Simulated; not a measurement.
## 1T-ZrSe2 monolayer in a perpendicular field

Wanted: the out-of-plane response of the 1T-ZrSe2 monolayer. A positive field points along +c.

Program: an electronic-structure code. Level of theory: plane-wave DFT, PBE-D3(BJ), built-in PAW. Results are calculated unless marked as measured.

**1. The structure**

The cell holds 3 atoms: 2 Se and 1 Zr. Cell: a = 3.800 Å, b = 3.800 Å, c = 37.963 Å, α = 90.0°, β = 90.0°, γ = 120.0°. Vacuum lies along c.

**2. Relaxing the slab**

The starting cell is a guess, so the in-plane lattice and the atoms are relaxed first, with the slab cut off from its images along the normal.

input.yaml reads:

```yaml
crystal:
  lattice:
    - [3.8, 0.0, 0.0]
    - [-1.9, 3.2908965344, 0.0]
    - [0.0, 0.0, 37.9633461679]
  atoms:
    - { symbol: Se, position: [0.6666666667, 0.3333333333, 0.4543856573] }
    - { symbol: Zr, position: [0.0, 0.0, 0.5] }
    - { symbol: Se, position: [0.3333333333, 0.6666666667, 0.5456143427] }
  periodic: [true, true, false]
kpoints:
  mp_grid: { grid: [12, 12, 1] }
hamiltonian:
  xc: pbe
  dispersion: d3bj
scf:
  occupations: { method: fermi_dirac, width: 0.05 }
  convergence: { dr2_threshold: 1.0e-09 }
relax:
  f_tol: 0.004
  max_steps: 90
  cell: {}
output:
  write_potential: true
  write_density: true
  volumetric_format: npy
```

Command:

```bash
> dft run input.yaml --threads 2 --pin off --max-ram 3072MiB --backend cpu --events-out ev --progress --plain --runs-dir out
```

Numbers of over 12 decimals in the logs are rounded to 6 here.

The program printed:

```text
Warning: relax.cell: scf.convergence.dr2_threshold = 1e-9 eV is looser than the 1.65506566831e-10 eV advised for a relaxation that steers and ends on the stress (1e-10 eV for each atom of the cell: 3, times the square of relax.cell.stress_2d_tol = 0.05 N/m over 13.5 Å (the atoms' height at the walk's start and 5 Å past either face), 3.714e-2 GPa, over a crystal's default 0.05). What an SCF threshold leaves in a stress goes as its square root, and in the free energy as the threshold itself, and one threshold admits the most on a small cell: [figures from the program's tests cut] Set scf.convergence.dr2_threshold to 1.65506566831e-10 eV or tighter. [rest of the remark cut]
Engine: dft, aarch64-unknown-linux-gnu
Pseudopotentials: kind: paw
Pseudopotential: Se, paw, valence charge 16, recommended cutoff 420 eV (normal), Se.paw
Pseudopotential: Zr, paw, valence charge 12, recommended cutoff 420 eV (normal), Zr.paw
Functional definition: PBE
  parameter kappa = 0.804
  parameter beta = 0.066725
  exchange = pbe_x(kappa = kappa, mu = beta*pi^2/3)
  correlation = pbe_c(beta = beta)
Crystal: 3 atoms, lattice volume = 474.747 Å³
Basis set: ecut = 420 eV, 9307 PW (Γ), exchange–correlation on 54×54×512 points (8 copies of the dense FFT grid, shifted against one another)
Bands: 27, of which v1, the nominal top of the filled ones, is band 22 counted from 1 (21 counted from 0)
Symmetry: 12 space group operations
Space group: P-3m1 (ITA 164), of the structure as read, at distance tolerance 7.8e-5 Å
k-points: 19 of 144
Non-local potential: Se, projectors of the file, l = 0: 2, l = 1: 2, l = 2: 3, l = 3: 1
Non-local potential: Zr, projectors of the file, l = 0: 3, l = 1: 2, l = 2: 2, l = 3: 2
PAW form: soft (Blöchl's): semilocal exchange-correlation on the pseudo side does not see the compensation charge
PAW one-centre angular grid: Se, 590 points (default); XC on 64 Gauss nodes
PAW one-centre angular grid: Zr, 590 points (default); XC on 64 Gauss nodes
Initial density: superposition of atomic densities (neutral atoms: chi_scale 0, normalization atom), corrected by the library's trained network
Initial wavefunctions: pseudopotential atomic-orbital guess
Functional: x = pbe(κ = 0.804, μ = 0.219515), c = pbe(β = 0.066725)
SCF iter   1: F=—  HF=-15126.633117 eV  |F-HF|=—  |Δ(HF+E_count)|=         —  Δρ=5.63e-4  dr2=2.95e-3  ethr=1.77e-3  ⟨swp⟩=10.7  Hψ=2942  notcnv=0
preconditioner: auto → LDOS  [insulator: Δε(μ)=0.147 eV  Ē_g=7.345 eV  σ=0.050 eV  W_gap=0.60  n_scr=22 (ndim 8)  ℏωp=6.8 eV  f_vac=0.810  D(μ)=0.27/eV (n_scr^D=2)  ε∞_Penn≈1.9  β→1.0]
SCF iter   2: F=—  HF=-15126.633194 eV  |F-HF|=—  |Δ(HF+E_count)|=   7.70e-5  Δρ=7.34e-4  dr2=1.68e-2  ethr=6.70e-6  ⟨swp⟩=3.9  Hψ=1535  notcnv=0  defer=3
SCF iter   3: F=—  HF=-15126.630831 eV  |F-HF|=—  |Δ(HF+E_count)|=   2.36e-3  Δρ=3.73e-4  dr2=2.28e-3  ethr=6.70e-6  ⟨swp⟩=3.3  Hψ=1099  notcnv=0  defer=3
SCF iter   4: F=—  HF=-15126.630506 eV  |F-HF|=—  |Δ(HF+E_count)|=   3.24e-4  Δρ=4.73e-5  dr2=3.66e-5  ethr=5.18e-6  ⟨swp⟩=2.1  Hψ=633  notcnv=0  defer=3
SCF iter   5: F=—  HF=-15126.630511 eV  |F-HF|=—  |Δ(HF+E_count)|=   4.71e-6  Δρ=2.17e-5  dr2=5.25e-6  ethr=8.31e-8  ⟨swp⟩=4.0  Hψ=1214  notcnv=0  defer=3
SCF iter   6: F=—  HF=-15126.630512 eV  |F-HF|=—  |Δ(HF+E_count)|=   1.42e-6  Δρ=2.52e-6  dr2=2.21e-8  ethr=1.19e-8  ⟨swp⟩=2.3  Hψ=670  notcnv=0  defer=3
SCF iter   7: F=—  HF=-15126.630597 eV  |F-HF|=—  |Δ(HF+E_count)|=   8.50e-5  Δρ=7.26e-7  dr2=3.21e-9  ethr=5.02e-11  ⟨swp⟩=3.9  Hψ=1201  notcnv=0  defer=3
SCF iter   8: F=-15126.630597 eV  HF=-15126.630597 eV  |F-HF|=3.76e-9  |Δ(HF+E_count)|=   9.05e-9  Δρ=3.00e-7  dr2=5.33e-10  ethr=2.27e-12  ⟨swp⟩=11.3  Hψ=3521  notcnv=0
SCF 1 converged in 8 iterations: F = -15126.630597 eV  dr2 = 5.33e-10
  greatest PAW one-centre occupation: 1.000 electrons in one spin orbital (limit 2), on the Se atom at site 2 (counted from 0), in its partial waves of l = 2
relax step   1: F+E_penalty+E_count = -15126.63059727 eV  Δ(F+E_penalty+E_count) = +0.000e0 eV  max|allowed force component| = 1.419e0 eV/Å  Δτ_max = 0.0000 Å  P = -3.691 N/m  Ω = 474.747 Å³  fix = [c, alpha, beta]  reactions: c -0.000 N/m  (8 SCF iters, accepted)
Crystal: 3 atoms, lattice volume = 470.161 Å³
Basis set: ecut = 420 eV, 9235 PW (Γ), exchange–correlation on 54×54×512 points (8 copies of the dense FFT grid, shifted against one another)
Initial density: handed on by an earlier stage of this run
Initial wavefunctions: those handed on with the density
iter 1 solved again at ethr=6.10e-4 eV; its pass at ethr=3.10e-3 eV (dr2=2.68e-1 eV) is discarded
SCF iter   1: F=—  HF=-15126.897124 eV  |F-HF|=—  |Δ(HF+E_count)|=         —  Δρ=3.94e-3  dr2=2.71e-1  ethr=6.10e-4  ⟨swp⟩=1.8  Hψ=3211  notcnv=0
preconditioner: auto → Resta (q_TF=auto, 1.838 Å⁻¹)  ε∞=1.8  [insulator: Δε(μ)=0.445 eV  Ē_g=7.777 eV  σ=0.050 eV  W_gap=0.97  n_scr=22 (ndim 8)  ℏωp=6.9 eV  f_vac=0.820  D(μ)=0.02/eV (n_scr^D=0)  ε∞_Penn≈1.8  vacuum switching on, ρ_ref=4.4e-3 e/Å³]
SCF iter   2: F=—  HF=-15126.875551 eV  |F-HF|=—  |Δ(HF+E_count)|=   2.16e-2  Δρ=3.20e-3  dr2=1.43e-1  ethr=6.10e-4  ⟨swp⟩=3.7  Hψ=887  notcnv=0
SCF iter   3: F=—  HF=-15126.848772 eV  |F-HF|=—  |Δ(HF+E_count)|=   2.68e-2  Δρ=1.02e-3  dr2=4.66e-3  ethr=3.26e-4  ⟨swp⟩=3.1  Hψ=955  notcnv=0
SCF iter   4: F=—  HF=-15126.847991 eV  |F-HF|=—  |Δ(HF+E_count)|=   7.82e-4  Δρ=2.40e-4  dr2=2.75e-4  ethr=1.06e-5  ⟨swp⟩=3.3  Hψ=882  notcnv=0
SCF iter   5: F=—  HF=-15126.848000 eV  |F-HF|=—  |Δ(HF+E_count)|=   9.93e-6  Δρ=6.41e-5  dr2=1.98e-5  ethr=6.25e-7  ⟨swp⟩=3.9  Hψ=1120  notcnv=0
SCF iter   6: F=—  HF=-15126.848033 eV  |F-HF|=—  |Δ(HF+E_count)|=   3.21e-5  Δρ=1.70e-5  dr2=1.12e-6  ethr=4.50e-8  ⟨swp⟩=2.8  Hψ=788  notcnv=0
SCF iter   7: F=—  HF=-15126.848118 eV  |F-HF|=—  |Δ(HF+E_count)|=   8.52e-5  Δρ=3.91e-6  dr2=7.03e-8  ethr=2.54e-9  ⟨swp⟩=3.9  Hψ=1165  notcnv=0
SCF iter   8: F=—  HF=-15126.848118 eV  |F-HF|=—  |Δ(HF+E_count)|=   2.10e-7  Δρ=1.06e-6  dr2=6.88e-9  ethr=1.60e-10  ⟨swp⟩=3.7  Hψ=1142  notcnv=0
SCF iter   9: F=-15126.848118 eV  HF=-15126.848118 eV  |F-HF|=7.19e-10  |Δ(HF+E_count)|=   8.92e-9  Δρ=2.13e-7  dr2=3.96e-10  ethr=2.27e-12  ⟨swp⟩=11.7  Hψ=3553  notcnv=0
SCF 2 converged in 9 iterations: F = -15126.848118 eV  dr2 = 3.96e-10
relax step   2: F+E_penalty+E_count = -15126.84811801 eV  Δ(F+E_penalty+E_count) = -2.175e-1 eV  max|allowed force component| = 4.613e-1 eV/Å  Δτ_max = 0.1950 Å  P = +0.489 N/m  Ω = 470.161 Å³  energy of the carried Pulay correction = +6.284e-5 eV  fix = [c, alpha, beta]  reactions: c +0.000 N/m  (9 SCF iters, accepted)
Crystal: 3 atoms, lattice volume = 467.038 Å³
Basis set: ecut = 420 eV, 9199 PW (Γ), exchange–correlation on 54×54×512 points (8 copies of the dense FFT grid, shifted against one another)
iter 1 solved again at ethr=3.77e-5 eV; its pass at ethr=3.10e-3 eV (dr2=1.66e-2 eV) is discarded
SCF iter   1: F=—  HF=-15126.873401 eV  |F-HF|=—  |Δ(HF+E_count)|=         —  Δρ=1.02e-3  dr2=1.43e-2  ethr=3.77e-5  ⟨swp⟩=2.2  Hψ=2910  notcnv=0
preconditioner: auto → Resta (q_TF=auto, 1.840 Å⁻¹)  ε∞=1.8  [insulator: Δε(μ)=0.457 eV  Ē_g=7.837 eV  σ=0.050 eV  W_gap=0.98  n_scr=22 (ndim 8)  ℏωp=6.9 eV  f_vac=0.815  D(μ)=0.02/eV (n_scr^D=0)  ε∞_Penn≈1.8  vacuum switching on, ρ_ref=4.5e-3 e/Å³]
SCF iter   2: F=—  HF=-15126.872468 eV  |F-HF|=—  |Δ(HF+E_count)|=   9.34e-4  Δρ=8.14e-4  dr2=9.56e-3  ethr=3.26e-5  ⟨swp⟩=2.9  Hψ=852  notcnv=0
SCF iter   3: F=—  HF=-15126.870923 eV  |F-HF|=—  |Δ(HF+E_count)|=   1.54e-3  Δρ=3.14e-4  dr2=5.11e-4  ethr=2.17e-5  ⟨swp⟩=2.5  Hψ=818  notcnv=0
SCF iter   4: F=—  HF=-15126.870841 eV  |F-HF|=—  |Δ(HF+E_count)|=   8.26e-5  Δρ=8.29e-5  dr2=7.51e-5  ethr=1.16e-6  ⟨swp⟩=3.0  Hψ=854  notcnv=0
SCF iter   5: F=—  HF=-15126.870845 eV  |F-HF|=—  |Δ(HF+E_count)|=   4.14e-6  Δρ=1.85e-5  dr2=1.67e-6  ethr=1.71e-7  ⟨swp⟩=3.1  Hψ=884  notcnv=0
SCF iter   6: F=—  HF=-15126.870925 eV  |F-HF|=—  |Δ(HF+E_count)|=   8.00e-5  Δρ=5.29e-6  dr2=1.21e-7  ethr=3.81e-9  ⟨swp⟩=3.6  Hψ=1037  notcnv=0
SCF iter   7: F=—  HF=-15126.870925 eV  |F-HF|=—  |Δ(HF+E_count)|=   2.30e-7  Δρ=1.88e-6  dr2=4.82e-8  ethr=2.74e-10  ⟨swp⟩=3.1  Hψ=1039  notcnv=0
SCF iter   8: F=—  HF=-15126.870925 eV  |F-HF|=—  |Δ(HF+E_count)|=   4.36e-8  Δρ=4.48e-7  dr2=2.04e-9  ethr=1.09e-10  ⟨swp⟩=3.1  Hψ=789  notcnv=0
SCF iter   9: F=-15126.870925 eV  HF=-15126.870925 eV  |F-HF|=2.26e-10  |Δ(HF+E_count)|=   2.63e-9  Δρ=9.81e-8  dr2=1.59e-10  ethr=2.27e-12  ⟨swp⟩=11.2  Hψ=3423  notcnv=0
SCF 3 converged in 9 iterations: F = -15126.870925 eV  dr2 = 1.59e-10
relax step   3: F+E_penalty+E_count = -15126.87092501 eV  Δ(F+E_penalty+E_count) = -2.281e-2 eV  max|allowed force component| = 3.844e-2 eV/Å  Δτ_max = 0.0545 Å  P = -0.399 N/m  Ω = 467.038 Å³  energy of the carried Pulay correction = +1.060e-4 eV  fix = [c, alpha, beta]  reactions: c -0.000 N/m  (9 SCF iters, accepted)
[...]
relax step   4: F+E_penalty+E_count = -15126.87196786 eV  Δ(F+E_penalty+E_count) = -1.043e-3 eV  max|allowed force component| = 7.769e-3 eV/Å  Δτ_max = 0.0016 Å  P = -0.115 N/m  Ω = 464.486 Å³  energy of the carried Pulay correction = +1.414e-4 eV  fix = [c, alpha, beta]  reactions: c -0.000 N/m  (7 SCF iters, accepted)
[...]
relax step   5: F+E_penalty+E_count = -15126.87207862 eV  Δ(F+E_penalty+E_count) = -1.108e-4 eV  max|allowed force component| = 5.578e-4 eV/Å  Δτ_max = 0.0010 Å  P = -0.010 N/m  Ω = 463.478 Å³  energy of the carried Pulay correction = +1.555e-4 eV  fix = [c, alpha, beta]  reactions: c -0.000 N/m  (6 SCF iters, accepted)
Initial wavefunctions: pseudopotential atomic-orbital guess (no wavefunctions were taken with the density)
iter 1 solved again at ethr=6.28e-7 eV; its pass at ethr=3.10e-3 eV (dr2=2.76e-4 eV) is discarded
SCF iter   1: F=—  HF=-15126.871808 eV  |F-HF|=—  |Δ(HF+E_count)|=         —  Δρ=8.38e-6  dr2=4.73e-8  ethr=6.28e-7  ⟨swp⟩=5.9  Hψ=4782  notcnv=0
eigensolver tolerance schedule: the retry pair's looser diagonalisation over-reported the residual by 5846.44 of it (diagonalisation noise at an unbounded share of the residual, at the tolerance the schedule requests for it); recorded, not acted on — ethr = c·dr2/N_el stays at c = 1.0e-1
preconditioner: auto → Resta (q_TF=auto, 1.843 Å⁻¹)  ε∞=1.8  [insulator: Δε(μ)=0.380 eV  Ē_g=7.839 eV  σ=0.050 eV  W_gap=0.95  n_scr=22 (ndim 8)  ℏωp=6.9 eV  f_vac=0.816  D(μ)=0.04/eV (n_scr^D=0)  ε∞_Penn≈1.8  vacuum switching on, ρ_ref=4.5e-3 e/Å³]
SCF iter   2: F=—  HF=-15126.871903 eV  |F-HF|=—  |Δ(HF+E_count)|=   9.47e-5  Δρ=4.29e-6  dr2=1.26e-8  ethr=1.07e-10  ⟨swp⟩=4.8  Hψ=1588  notcnv=0
SCF iter   3: F=—  HF=-15126.871903 eV  |F-HF|=—  |Δ(HF+E_count)|=   2.67e-8  Δρ=1.43e-6  dr2=1.73e-9  ethr=2.86e-11  ⟨swp⟩=2.7  Hψ=796  notcnv=0
SCF iter   4: F=-15126.871903 eV  HF=-15126.871903 eV  |F-HF|=4.26e-10  |Δ(HF+E_count)|=   4.39e-9  Δρ=3.44e-7  dr2=9.25e-10  ethr=2.27e-12  ⟨swp⟩=16.4  Hψ=4026  notcnv=0
SCF 6 converged in 4 iterations: F = -15126.871903 eV  dr2 = 9.25e-10
relax step   6: F+E_penalty+E_count = -15126.87190312 eV  Δ(F+E_penalty+E_count) = +1.755e-4 eV  max|allowed force component| = 6.780e-4 eV/Å  Δτ_max = 0.0000 Å  P = -0.009 N/m  Ω = 463.478 Å³  fix = [c, alpha, beta]  reactions: c -0.000 N/m  stress off target by 9.04e-3 N/m on what of the cell is left free  SCF on the basis re-selected at this cell (its energy is not comparable with the rows above)  (4 SCF iters)
basis re-selected at this cell: Δ(F+E_penalty+E_count) = +1.755e-4 eV, ΔP = +0.001 N/m vs the last step (what re-selecting the basis moved, of the pressure what is left beyond the Pulay correction that the steps carried, after the strain that the cell walked since its last selection, with what the two solves' SCF thresholds leave and, on support functions, any second-order correction that the steps lacked; it is no m [...]
SCF converged after 4 iterations
Free energy (F): -15126.871903 eV
Harris-Foulkes:  -15126.871903 eV  (|F-HF|=4.26e-10)
Internal energy: -15126.871394 eV  (E = F + TS)
E sigma→0 (E₀):  -15126.871648 eV
Entropy (-TS):   -0.000510 eV (-0.170 meV/atom)
Fermi energy:    -5.354913 eV
--- Per-component energies (eV) ---
  E_band       = -1522.260803
  E_kinetic    = 570.183755
  E_local      = -117943.447656  (includes V_loc(G=0)·N_el)
  E_nonlocal   = -1114.135744
  E_hartree    = 58496.941002
  E_xc         = -371.086429
  E_vxc        = -388.470287  (∫ρ·V_xc dr)
  E_paw        = -6775.245699  (= ΣΔE_a)
  E_vpaw       = 359.725666  (= ΣTr[D̂ρ^β])
  E_aug_tail   = -0.001162  (compensation charges beyond the density's cutoff)
  E_ewald      = 52010.739012
  E_disp       = -0.818473  (pairwise vdW)
  E_smearing   = -0.000510  (= −TS)
  E_closure    = -0.000000  (closes the sum)
  Σ components = -15126.871903   (vs F -15126.871903, Δ=0.00e0)
--- Forces (eV/Å), atoms counted from 1 ---
  atom   1  Se    -0.00000000     0.00000000    -0.00067802
  atom   2  Zr     0.00000000     0.00000000     0.00000000
  atom   3  Se     0.00000000    -0.00000000     0.00067802
  max |Σ_I F_I| component: 9.25e-18 eV/Å
--- 2D stress c σ (N/m, compression-positive) ---
       -0.009041       0.000000      -0.000000
        0.000000      -0.009041      -0.000000
       -0.000000      -0.000000      -0.000000
  P = ½ c Tr σ = -0.0090 N/m
--- Band table (eV; the first three rows and the last of 19) ---
  k-point 0: bands = [... 18 lower, -8.0265, -6.7693, -5.5205, -5.5205, -4.4181, -4.4181, -3.8999, -1.0433, ... 1 higher]
  k-point 1: bands = [... 18 lower, -7.9926, -6.5658, -6.1205, -5.7853, -4.3501, -4.1301, -3.7305, -1.4917, ... 1 higher]
  k-point 2: bands = [... 18 lower, -7.9154, -7.1642, -6.3271, -6.2004, -4.4859, -3.6606, -3.3948, -1.9331, ... 1 higher]
  k-point 18: bands = [... 18 lower, -9.0219, -7.7235, -7.7235, -7.5811, -3.6160, -3.1120, -3.1120, -1.0952, ... 1 higher]
  the weakly bound empty levels are not read free of the cell's end (no_gap_told)
--- Relaxed structure (5 steps of the walk, 5 accepted, 1 SCFs on fresh bases) ---
  F+E_penalty+E_count = -15126.87190312 eV   max|allowed force component| = 6.780e-4 eV/Å   (the final SCF, on the basis selected at the relaxed cell)
  cell:  # Å, volume = 463.4785 Å³
    - [3.754631, 0.0, 0]
    - [-1.877315, 3.251606, 0]
    - [0, 0, 37.9633461679]
  atoms:
    - { symbol: Se, position: [0.666667, 0.333333, 0.458016] }
    - { symbol: Zr, position: [0, 0, 0.500000] }
    - { symbol: Se, position: [0.333333, 0.666667, 0.541984] }
```

Run time: 33 s. Hardware: 2 threads of Arm Neoverse V2, shared host; peak memory 0.76 GiB; 65 s of CPU time.

The steps of the relaxation:

| step | energy less that of the first step (eV) | largest force component (eV/Å) | volume (Å³) |
| --- | --- | --- | --- |
| 1 | 0.0000 | 1.4191 | 474.75 |
| 2 | -0.2175 | 0.4613 | 470.16 |
| 3 | -0.2403 | 0.0384 | 467.04 |
| 4 | -0.2414 | 0.0078 | 464.49 |
| 5 | -0.2415 | 0.0006 | 463.48 |
| 6* | -0.2413 | 0.0007 | 463.48 |

Relaxation steps marked * repeat the geometry before them on a plane-wave basis chosen anew for their cell, so energy and pressure can jump there.

The run keeps the 12 symmetry operations that it works with, so distortions that break them were not tested.

| cell as run | before | after | change |
| --- | --- | --- | --- |
| a (Å) | 3.800 | 3.755 | -1.2 % |
| b (Å) | 3.800 | 3.755 | -1.2 % |

The atoms that moved most (Å, along periodic axes as changes of fractional coordinates times the final cell, across vacuum about the mean position):

| atom | dx | dy | dz | length |
| --- | --- | --- | --- | --- |
| Se3 | 0.000 | 0.000 | -0.138 | 0.138 |
| Se1 | 0.000 | 0.000 | 0.138 | 0.138 |

Final coordinates:

```cif
data_structure
_symmetry_space_group_name_H-M 'P 1'
_symmetry_Int_Tables_number 1
_cell_length_a 3.7546
_cell_length_b 3.7546
_cell_length_c 37.9633
_cell_angle_alpha 90.000
_cell_angle_beta 90.000
_cell_angle_gamma 120.000
_cell_volume 463.48
loop_
_atom_site_label
_atom_site_type_symbol
_atom_site_fract_x
_atom_site_fract_y
_atom_site_fract_z
_atom_site_occupancy
Se1 Se 0.66667 0.33333 0.45802 1
Zr2 Zr 0.00000 0.00000 0.50000 1
Se3 Se 0.33333 0.66667 0.54198 1
```

Numbers from this step:

- energy at zero smearing: -15126.8716 eV

The lattice constant a goes from 3.800 to 3.755 Å.

[end of part 1 of 2]

[Logs are printed without paths, hosts, clocks, repeated set-up lines and the standing remarks that a program may print on its own settings, such as how far it seeks lower states.]

[Hosts, paths, dates, database ids (printed as entryN), source tags and the programs' standing remarks are cut or masked in the printed files.]

[Maps of the electrostatic potential energy from the program leave out the sawtooth potential of an applied field or a dipole correction, so their vacuum need not be flat; planar profiles and work functions include it.]
